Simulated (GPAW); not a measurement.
```json
{"subject": "Li/Rh(100): work function by functional and basis", "lattice_ang": [[2.687, 0.0, 0.0], [0.0, 2.687, 0.0], [0.0, 0.0, 25.8041]], "atoms": [["Rh", 0.5, 0.5, 0.3488], ["Rh", 0.0, 0.0, 0.4224], ["Rh", 0.5, 0.5, 0.4982], ["Rh", 1.0, 0.0, 0.5718], ["Li", 0.5, 0.5, 0.6416]], "method": "GPAW, PAW setups; slab in vacuum (and 2 further levels or steps)", "program": "GPAW 26.7.0", "settings_of_one_run": "mode pw, cutoff 400 eV, PBE, k mesh (12, 12), fermi-dirac smearing, smearing width 0.1 eV, nbands 300, dipole on, probe 6.8 Å", "cost": "10 runs, 3.2 h in all on 1 thread of Arm Neoverse V1, shared host (the runs of this entry)", "notes": "The in-plane lattice was kept as typed, which isn’t the functional’s own and leaves some strain; spin-orbit coupling and temperature are left out.", "results": {"work_function_upper_and_lower_face": "2.911 and 5.052 eV", "dipole_along_the_normal": "0.0854 e Å"}}
```

[Logs are printed without paths, hosts, clocks, repeated set-up lines and the standing remarks that a program may print on its own settings, such as how far it seeks lower states.]

[Hosts, paths, dates, database ids (printed as entryN), source tags and the programs' standing remarks are cut or masked in the printed files.]
